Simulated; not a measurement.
# linear Pt chain: one chain at several levels of theory

How many channels does the linear Pt chain carry, and how sure is the answer?

Program: an electronic-structure code. Level of theory: DFT PBE, plane waves, PAW; relaxation of a chain's period, in the first sound run; inputs show where later runs differ. Results are calculated unless marked as measured.

### Step 1. The starting structure

The cell holds 1 atom: 1 Pt. Cell: a = 7.500 Å, b = 7.500 Å, c = 2.530 Å, α = 90.0°, β = 90.0°, γ = 90.0°. Vacuum lies along a and b. The structure's axis is c.

### Step 2. Relaxing the period, level PBE, cutoff 420 eV

Band widths follow the bond lengths, so the chain is relaxed first. The atoms and the third cell vector are free; the box across stays fixed as vacuum. Moments are seeded so that a magnetic state can form if it lies lower. A Fermi-Dirac smearing is set since the result may be a metal. The pressure printed is a third of the stress's trace over the whole box, vacuum included; only the stress along the axis is relaxed.

Contents of input.yaml:

```yaml
crystal:
  lattice:
    - [7.5, 0.0, 0.0]
    - [0.0, 7.5, 0.0]
    - [0.0, 0.0, 2.5296]
  atoms:
    - { symbol: Pt, position: [0.5, 0.5, 0.0], spin: 0.6 }
magnetization:
  spin_polarized: true
kpoints:
  mp_grid: { grid: [1, 1, 32] }
scf:
  occupations: { method: fermi_dirac, width: 0.05 }
hamiltonian:
  xc: pbe
relax:
  cell: { fix: [a, b, alpha, beta, gamma] }
  max_steps: 60
```

Run with:

```console
dft run input.yaml --threads 4 --pin off --max-ram 8192MiB --backend cpu --events-out ev --progress --plain --runs-dir out
```

Numbers of over 12 decimals in the logs are rounded to 6 here.

The log of the run:

```text
Engine: dft, aarch64-unknown-linux-gnu
Pseudopotentials: kind: paw
Pseudopotential: Pt, paw, valence charge 18, recommended cutoff 420 eV (normal), Pt.paw
Functional definition: PBE
  parameter kappa = 0.804
  parameter beta = 0.066725
  exchange = pbe_x(kappa = kappa, mu = beta*pi^2/3)
  correlation = pbe_c(beta = beta)
Crystal: 1 atoms, lattice volume = 142.290 Å³
Basis set: ecut = 420 eV, 2777 PW (Γ), exchange–correlation on 108×108×36 points (8 copies of the dense FFT grid, shifted against one another)
Bands: 14, of which v1, the nominal top of the filled ones, is band 9 counted from 1 (8 counted from 0)
Symmetry: 16 space group operations
Space group: P4/mmm (ITA 123), of the structure as read, at distance tolerance 5.2e-5 Å
Magnetic group: BNS 123.339 (UNI 999), of the structure as read, at distance tolerance 5.2e-5 Å
k-points: 17 of 32
Non-local potential: Pt, projectors of the file, l = 0: 3, l = 1: 2, l = 2: 2, l = 3: 1
PAW form: soft (Blöchl's): semilocal exchange-correlation on the pseudo side does not see the compensation charge
PAW one-centre angular grid: Pt, 590 points (default); XC on 64 Gauss nodes
Initial density: superposition of atomic densities (neutral atoms: chi_scale 0, normalization atom)
Starting moments: Σ|m| = 0.6 μB on 1 of 1 site
Initial wavefunctions: pseudopotential atomic-orbital guess
Functional: x = pbe(κ = 0.804, μ = 0.219515), c = pbe(β = 0.066725)
iter 1 solved again at ethr=2.84e-3 eV; its pass at ethr=3.10e-3 eV (dr2=5.10e-1 eV) is discarded
SCF iter   1: F=—  HF=-12520.005917 eV  |F-HF|=—  |Δ(HF+E_count)|=         —  Δρ=1.17e-2 (↑1.13e-2 ↓1.17e-2)  dr2=5.11e-1  dr2_m=6.74e-3  M=0.564 μB ∫|m|=0.564 μB  β_m=0.30  ethr=2.84e-3  ⟨swp⟩=1.0  Hψ=3062  notcnv=0
Mixer restart at iter 1: flushing history
preconditioner: auto → LDOS  [metal: Δε(μ)=0.104 eV  Ē_g=7.377 eV  σ=0.050 eV  W_gap=0.46  n_scr=20 (ndim 8)  ℏωp=9.8 eV  f_vac=0.709  D(μ)=3.51/eV (n_scr^D=20)]
spin=Collinear: LDOS preconditioning applied to the charge; magnetization (m = ρ↑ − ρ↓) channel mixes plain (no charge-response kernel on spin).
SCF iter   2: F=—  HF=-12520.052017 eV  |F-HF|=—  |Δ(HF+E_count)|=   4.61e-2  Δρ=7.44e-3 (↑6.92e-3 ↓7.44e-3)  dr2=1.62e-1  dr2_m=4.71e-3  M=0.541 μB ∫|m|=0.542 μB  β_m=0.50  ethr=2.84e-3  ⟨swp⟩=2.1  Hψ=628  notcnv=0
SCF iter   3: F=—  HF=-12520.189926 eV  |F-HF|=—  |Δ(HF+E_count)|=         —  Δρ=5.05e-3 (↑4.55e-3 ↓5.05e-3)  dr2=8.17e-3  dr2_m=2.39e-2  M=0.285 μB ∫|m|=0.285 μB  β_m=0.50  ethr=9.01e-4  ⟨swp⟩=2.2  Hψ=970  notcnv=0
Mixer restart at iter 3: flushing history
SCF iter   4: F=—  HF=-12520.203514 eV  |F-HF|=—  |Δ(HF+E_count)|=   1.36e-2  Δρ=3.54e-3 (↑3.54e-3 ↓3.32e-3)  dr2=2.19e-3  dr2_m=1.35e-2  M=0.219 μB ∫|m|=0.219 μB  β_m=0.70  ethr=4.54e-5  ⟨swp⟩=2.8  Hψ=936  notcnv=0  defer=7
SCF iter   5: F=—  HF=-12520.213314 eV  |F-HF|=—  |Δ(HF+E_count)|=   9.80e-3  Δρ=1.09e-3 (↑6.78e-4 ↓1.09e-3)  dr2=6.82e-4  dr2_m=8.23e-4  M=0.088 μB ∫|m|=0.088 μB  β_m=0.75  ethr=1.22e-5  ⟨swp⟩=2.0  Hψ=943  notcnv=0  defer=8
SCF iter   6: F=—  HF=-12520.213350 eV  |F-HF|=—  |Δ(HF+E_count)|=   3.67e-5  Δρ=5.56e-4 (↑3.57e-4 ↓5.56e-4)  dr2=3.39e-5  dr2_m=2.53e-4  M=0.048 μB ∫|m|=0.048 μB  β_m=0.88  ethr=3.79e-6  ⟨swp⟩=2.1  Hψ=830  notcnv=0  defer=10
SCF iter   7: F=—  HF=-12520.213654 eV  |F-HF|=—  |Δ(HF+E_count)|=   3.04e-4  Δρ=1.55e-4 (↑1.05e-4 ↓1.55e-4)  dr2=1.95e-5  dr2_m=1.59e-5  M=0.012 μB ∫|m|=0.012 μB  β_m=0.87  ethr=1.89e-7  ⟨swp⟩=2.0  Hψ=865  notcnv=0  defer=10
SCF iter   8: F=—  HF=-12520.213621 eV  |F-HF|=—  |Δ(HF+E_count)|=   3.32e-5  Δρ=3.61e-5 (↑2.57e-5 ↓3.61e-5)  dr2=1.06e-6  dr2_m=8.58e-7  M=0.003 μB ∫|m|=0.003 μB  β_m=0.94  ethr=1.08e-7  ⟨swp⟩=2.0  Hψ=695  notcnv=0  defer=10
SCF iter   9: F=—  HF=-12520.213625 eV  |F-HF|=—  |Δ(HF+E_count)|=   4.54e-6  Δρ=1.50e-5 (↑7.51e-6 ↓1.50e-5)  dr2=1.43e-7  dr2_m=9.75e-8  M=0.001 μB ∫|m|=0.001 μB  β_m=0.91  ethr=5.86e-9  ⟨swp⟩=2.0  Hψ=752  notcnv=0  defer=10
SCF iter  10: F=—  HF=-12520.213626 eV  |F-HF|=—  |Δ(HF+E_count)|=   1.77e-7  Δρ=3.03e-6 (↑3.03e-6 ↓2.19e-6)  dr2=3.77e-9  dr2_m=6.88e-9  M=0.000 μB ∫|m|=0.000 μB  β_m=0.96  ethr=7.96e-10  ⟨swp⟩=2.1  Hψ=748  notcnv=0  defer=10
SCF iter  11: F=—  HF=-12520.213626 eV  |F-HF|=—  |Δ(HF+E_count)|=   1.21e-8  Δρ=4.00e-7 (↑4.00e-7 ↓3.68e-7)  dr2=2.04e-10  dr2_m=1.71e-10  M=0.000 μB ∫|m|=0.000 μB  β_m=0.98  ethr=2.10e-11  ⟨swp⟩=2.0  Hψ=788  notcnv=0  defer=10
SCF iter  12: F=-12520.213626 eV  HF=-12520.213626 eV  |F-HF|=1.82e-12  |Δ(HF+E_count)|=  2.13e-10  Δρ=9.66e-8 (↑5.88e-8 ↓9.66e-8)  dr2=7.40e-12  dr2_m=4.01e-12  M=-0.000 μB ∫|m|=0.000 μB  ethr=1.13e-12  ⟨swp⟩=1.0  Hψ=1378  notcnv=0
WARN: the starting moments were not kept: the SCF closed with an absolute magnetisation of 2.9e-6 μB, where they sum to 0.6 μB in size (1 site). That is at most 0.1 of that sum. Measured as dr2_m measures the in/out step, that magnetisation stands 3.3e-12 eV from none, at or under the dr2_threshold of 1.0e-7 eV: it is no larger than a step whose dr2_m would equal this threshold. The system may hold no moment; this SC [...]
SCF 1 converged in 12 iterations: F = -12520.213626 eV  dr2 = 7.40e-12
  greatest PAW one-centre occupation: 1.000 electrons in one spin orbital (limit 2), on the Pt atom at site 0 (counted from 0), in its partial waves of l = 0
relax step   1: F+E_penalty+E_count = -12520.21362560 eV  Δ(F+E_penalty+E_count) = +0.000e0 eV  max|allowed force component| = 0.000e0 eV/Å  Δτ_max = 0.0000 Å  P = -1.938 GPa  Ω = 142.290 Å³  fix = [a, b, alpha, beta, gamma]  reactions: a -0.103, b -0.103 GPa  (12 SCF iters, dr2 threshold 1.00e-7 eV, accepted)
Crystal: 1 atoms, lattice volume = 135.353 Å³
Basis set: ecut = 420 eV, 2625 PW (Γ), exchange–correlation on 108×108×36 points (8 copies of the dense FFT grid, shifted against one another)
Initial density: handed on by an earlier stage of this run
Starting moments: Σ|m| = 0.6 μB on 1 of 1 site; this step starts from the density that it was given
Initial wavefunctions: those handed on with the density
iter 1 solved again at ethr=2.70e-5 eV; its pass at ethr=3.10e-3 eV (dr2=4.86e-3 eV) is discarded
SCF iter   1: F=—  HF=-12520.399093 eV  |F-HF|=—  |Δ(HF+E_count)|=         —  Δρ=1.53e-3 (↑1.53e-3 ↓1.12e-3)  dr2=4.72e-3  dr2_m=1.10e-4  M=0.021 μB ∫|m|=0.021 μB  β_m=0.65  ethr=2.70e-5  ⟨swp⟩=1.6  Hψ=3393  notcnv=0
preconditioner: auto → LDOS  [metal: Δε(μ)=0.053 eV  Ē_g=7.984 eV  σ=0.050 eV  W_gap=0.24  n_scr=8 (ndim 8)  ℏωp=10.1 eV  f_vac=0.710  D(μ)=1.68/eV (n_scr^D=8)]
[...]
iter 6 did not close the SCF: its close was put off for a magnetic moment that had not settled (scf_convergence_deferred on its scf_iter line)
SCF iter   6: F=-12520.409228 eV  HF=-12520.409228 eV  |F-HF|=6.71e-9  |Δ(HF+E_count)|=   4.14e-8  Δρ=1.72e-6 (↑1.72e-6 ↓1.29e-6)  dr2=1.01e-9  dr2_m=2.30e-9  M=0.000 μB ∫|m|=0.000 μB  β_m=0.90  ethr=5.56e-10  ⟨swp⟩=2.1  Hψ=1588  notcnv=0
iter 7 did not close the SCF: its close was put off for a magnetic moment that had not settled (scf_convergence_deferred on its scf_iter line)
SCF iter   7: F=-12520.409228 eV  HF=-12520.409228 eV  |F-HF|=4.00e-11  |Δ(HF+E_count)|=   8.11e-9  Δρ=1.99e-7 (↑1.70e-7 ↓1.99e-7)  dr2=2.02e-11  dr2_m=2.90e-11  M=0.000 μB ∫|m|=0.000 μB  β_m=0.95  ethr=5.60e-12  ⟨swp⟩=1.0  Hψ=1411  notcnv=0
SCF iter   8: F=-12520.409228 eV  HF=-12520.409228 eV  |F-HF|=1.82e-12  |Δ(HF+E_count)|=  5.64e-11  Δρ=3.92e-8 (↑3.92e-8 ↓1.89e-8)  dr2=1.23e-12  dr2_m=6.59e-13  M=0.000 μB ∫|m|=0.000 μB  ethr=1.00e-12  ⟨swp⟩=1.0  Hψ=1108  notcnv=0
the starting moments were not kept: the SCF closed with an absolute magnetisation of 1.3e-6 μB, where they sum to 0.6 μB in size (1 site). That is at most 0.1 of that sum. Measured as dr2_m measures the in/out step, that magnetisation stands 7.5e-13 eV from none, at or under the dr2_threshold of 1.0e-7 eV: it is no larger than a step whose dr2_m would equal this threshold.
SCF 3 converged in 8 iterations: F = -12520.409228 eV  dr2 = 1.23e-12
relax step   3: F+E_penalty+E_count = -12520.40922775 eV  Δ(F+E_penalty+E_count) = -1.225e-2 eV  max|allowed force component| = 0.000e0 eV/Å  Δτ_max = 0.0000 Å  P = +0.614 GPa  Ω = 130.138 Å³  energy of the carried Pulay correction = +1.420e-3 eV  fix = [a, b, alpha, beta, gamma]  reactions: a -0.103, b -0.103 GPa  (8 SCF iters, dr2 threshold 1.00e-7 eV, accepted)
[...]
relax step   4: F+E_penalty+E_count = -12520.42194182 eV  Δ(F+E_penalty+E_count) = -1.271e-2 eV  max|allowed force component| = 0.000e0 eV/Å  Δτ_max = 0.0000 Å  P = -0.081 GPa  Ω = 132.273 Å³  energy of the carried Pulay correction = +1.169e-3 eV  fix = [a, b, alpha, beta, gamma]  reactions: a -0.104, b -0.104 GPa  (7 SCF iters, dr2 threshold 1.00e-7 eV, accepted)
Basis set: ecut = 420 eV, 2583 PW (Γ), exchange–correlation on 108×108×32 points (8 copies of the dense FFT grid, shifted against one another)
Initial wavefunctions: pseudopotential atomic-orbital guess (no wavefunctions were taken with the density)
iter 1 solved again at ethr=3.65e-7 eV; its pass at ethr=3.10e-3 eV (dr2=6.57e-5 eV) is discarded
SCF iter   1: F=—  HF=-12520.420652 eV  |F-HF|=—  |Δ(HF+E_count)|=         —  Δρ=7.94e-5 (↑7.94e-5 ↓7.94e-5)  dr2=6.37e-6  dr2_m=1.46e-11  M=-0.000 μB ∫|m|=0.000 μB  β_m=0.65  ethr=3.65e-7  ⟨swp⟩=3.2  Hψ=3826  notcnv=0
preconditioner: auto → LDOS  [metal: Δε(μ)=0.084 eV  Ē_g=8.251 eV  σ=0.050 eV  W_gap=0.37  n_scr=8 (ndim 8)  ℏωp=10.2 eV  f_vac=0.711  D(μ)=1.55/eV (n_scr^D=8)]
spin=Collinear: LDOS preconditioning applied to the charge; magnetization (m = ρ↑ − ρ↓) channel mixes plain (no charge-response kernel on spin).
SCF iter   2: F=—  HF=-12520.420658 eV  |F-HF|=—  |Δ(HF+E_count)|=   5.52e-6  Δρ=2.55e-5 (↑2.55e-5 ↓2.55e-5)  dr2=4.89e-7  dr2_m=4.20e-12  M=-0.000 μB ∫|m|=0.000 μB  β_m=0.57  ethr=3.54e-8  ⟨swp⟩=2.2  Hψ=775  notcnv=0
SCF iter   3: F=—  HF=-12520.420659 eV  |F-HF|=—  |Δ(HF+E_count)|=   6.06e-7  Δρ=6.45e-6 (↑6.45e-6 ↓6.43e-6)  dr2=4.01e-8  dr2_m=1.02e-12  M=-0.000 μB ∫|m|=0.000 μB  β_m=0.73  ethr=2.72e-9  ⟨swp⟩=2.3  Hψ=690  notcnv=0
SCF iter   4: F=—  HF=-12520.420659 eV  |F-HF|=—  |Δ(HF+E_count)|=   1.24e-7  Δρ=9.43e-7 (↑9.42e-7 ↓9.43e-7)  dr2=2.40e-9  dr2_m=1.16e-13  M=-0.000 μB ∫|m|=0.000 μB  β_m=0.69  ethr=2.23e-10  ⟨swp⟩=2.1  Hψ=660  notcnv=0
SCF iter   5: F=—  HF=-12520.420659 eV  |F-HF|=—  |Δ(HF+E_count)|=   5.65e-9  Δρ=2.45e-7 (↑2.38e-7 ↓2.45e-7)  dr2=1.65e-10  dr2_m=3.87e-14  M=-0.000 μB ∫|m|=0.000 μB  β_m=0.67  ethr=1.33e-11  ⟨swp⟩=2.6  Hψ=794  notcnv=0
SCF iter   6: F=—  HF=-12520.420659 eV  |F-HF|=—  |Δ(HF+E_count)|=   4.86e-8  Δρ=3.35e-8 (↑3.20e-8 ↓3.35e-8)  dr2=1.19e-12  dr2_m=6.96e-15  M=-0.000 μB ∫|m|=0.000 μB  β_m=0.72  ethr=1.00e-12  ⟨swp⟩=2.3  Hψ=752  notcnv=0
SCF iter   7: F=-12520.420659 eV  HF=-12520.420659 eV  |F-HF|=3.64e-12  |Δ(HF+E_count)|=  7.28e-12  Δρ=7.50e-9 (↑7.50e-9 ↓6.76e-9)  dr2=1.31e-13  dr2_m=6.14e-16  M=-0.000 μB ∫|m|=0.000 μB  ethr=1.00e-12  ⟨swp⟩=3.8  Hψ=1808  notcnv=0
the starting moments were not kept: the SCF closed with an absolute magnetisation of 4.0e-8 μB, where they sum to 0.6 μB in size (1 site). That is at most 0.1 of that sum. Measured as dr2_m measures the in/out step, that magnetisation stands 7.4e-16 eV from none, at or under the dr2_threshold of 1.0e-11 eV: it is no larger than a step whose dr2_m would equal this threshold.
SCF 5 converged in 7 iterations: F = -12520.420659 eV  dr2 = 1.31e-13
relax step   5: F+E_penalty+E_count = -12520.42065865 eV  Δ(F+E_penalty+E_count) = +1.283e-3 eV  max|allowed force component| = 0.000e0 eV/Å  Δτ_max = 0.0000 Å  P = -0.081 GPa  Ω = 132.273 Å³  fix = [a, b, alpha, beta, gamma]  reactions: a -0.102, b -0.102 GPa  stress off target by 3.75e-2 GPa on what of the cell is left free  SCF on the basis re-selected at this cell (its energy is not comparable with the rows above)  (7 SCF iters)
basis re-selected at this cell: Δ(F+E_penalty+E_count) = +1.283e-3 eV, ΔP = +0.001 GPa vs the last step (what re-selecting the basis moved, of the pressure what is left beyond the Pulay correction that the steps carried, after the strain that the cell walked since its last selection, with what the two solves' SCF thresholds leave and, on support functions, any second-order correction that the steps lacked; it is no measure of the basis error at this ecutwfc). The dense FFT grid was sized anew with the basis: this SCF ran on 54×54×16 points, the steps before it on 54×54×18, so part of this shift can come from that change (see relax.cell in the input reference). [rest of the remark cut]
SCF converged after 7 iterations
Magnetization: -0.0000 μB (9.0000 up, 9.0000 down)
Absolute magnetization: 0.0000 μB (∫|ρ↑−ρ↓|, with the PAW one-centre terms)
Spin contamination: 0.0000 ħ² per cell (⟨S²⟩ above its minimum at these occupations)
Per-site moments (μB) at R_I (Å): [(-2.909355896390198e-8, 0.970000)]
Free energy (F): -12520.420659 eV
Harris-Foulkes:  -12520.420659 eV  (|F-HF|=3.64e-12)
Internal energy: -12520.408357 eV  (E = F + TS)
E sigma→0 (E₀):  -12520.414508 eV
Entropy (-TS):   -0.012301 eV (-12.301 meV/atom)
Fermi energy:    -2.799117 eV
--- Per-component energies (eV) ---
  E_band       = -575.901414
  E_kinetic    = 636.562105
  E_local      = -5406.788341  (includes V_loc(G=0)·N_el)
  E_nonlocal   = 201.842073
  E_hartree    = 2291.274949
  E_xc         = -259.005856
  E_vxc        = -298.766165  (∫ρ·V_xc dr)
  E_paw        = -9455.307257  (= ΣΔE_a)
  E_vpaw       = -291.301165  (= ΣTr[D̂ρ^β])
  E_aug_tail   = 0.000199  (compensation charges beyond the density's cutoff)
  E_ewald      = -528.986229
  E_smearing   = -0.012301  (= −TS)
  E_closure    = 0.000000  (closes the sum)
  Σ components = -12520.420659   (vs F -12520.420659, Δ=0.00e0)
--- Forces (eV/Å), atoms counted from 1 ---
  atom   1  Pt     0.00000000     0.00000000     0.00000000
  max |Σ_I F_I| component: 1.77e-28 eV/Å
--- Stress (GPa, compression-positive) ---
       -0.102381       0.000000       0.000000
        0.000000      -0.102381       0.000000
        0.000000       0.000000      -0.037548
  P = ⅓ Tr σ = -0.0808 GPa (-0.808 kbar)
--- Relaxed structure (4 steps of the walk, 4 accepted, 1 SCFs on fresh bases) ---
  F+E_penalty+E_count = -12520.42065865 eV   max|allowed force component| = 0.000e0 eV/Å   (the final SCF, on the basis selected at the relaxed cell)
  cell:  # Å, volume = 132.2728 Å³
    - [7.5, 0.0, 0.0]
    - [0.0, 7.5, 0.0]
    - [0.0, 0.0, 2.351516]
  atoms:
    - { symbol: Pt, position: [0.5, 0.5, 0.0] }
```

It took 6.6 s on 4 threads of Arm Neoverse V2, shared host; peak memory 0.4 GiB.

The steps of the relaxation:

```csv
step,energy less that of the first step (eV),largest force component (eV/Å),pressure (GPa),volume (Å³)
1,0.0000,0.0000,-1.94,142.29
2,-0.1833,0.0000,-0.87,135.35
3,-0.1956,0.0000,0.61,130.14
4,-0.2083,0.0000,-0.08,132.27
5*,-0.2070,0.0000,-0.08,132.27
```

Relaxation steps marked * repeat the geometry before them on a plane-wave basis chosen anew for their cell, so energy and pressure can jump there.

```csv
cell as run,before,after,change
c (Å),2.530,2.352,-7.0 %
```

Final coordinates:

```
Pt
1.0
     7.50000    0.00000    0.00000
     0.00000    7.50000    0.00000
     0.00000    0.00000    2.35152
Pt
1
Direct
  0.50000 0.50000 0.00000
```

This step gave:

- energy at zero smearing: -12520.4145 eV
- cell length along the wire: 2.352 Å

The cell's length comes to 2.352 Å with no moment.

(Part 1 of 3 ends here.)

[Logs are printed without paths, hosts, clocks, repeated set-up lines and the standing remarks that a program may print on its own settings, such as how far it seeks lower states.]

[Hosts, paths, dates, database ids (printed as entryN), source tags and the programs' standing remarks are cut or masked in the printed files.]
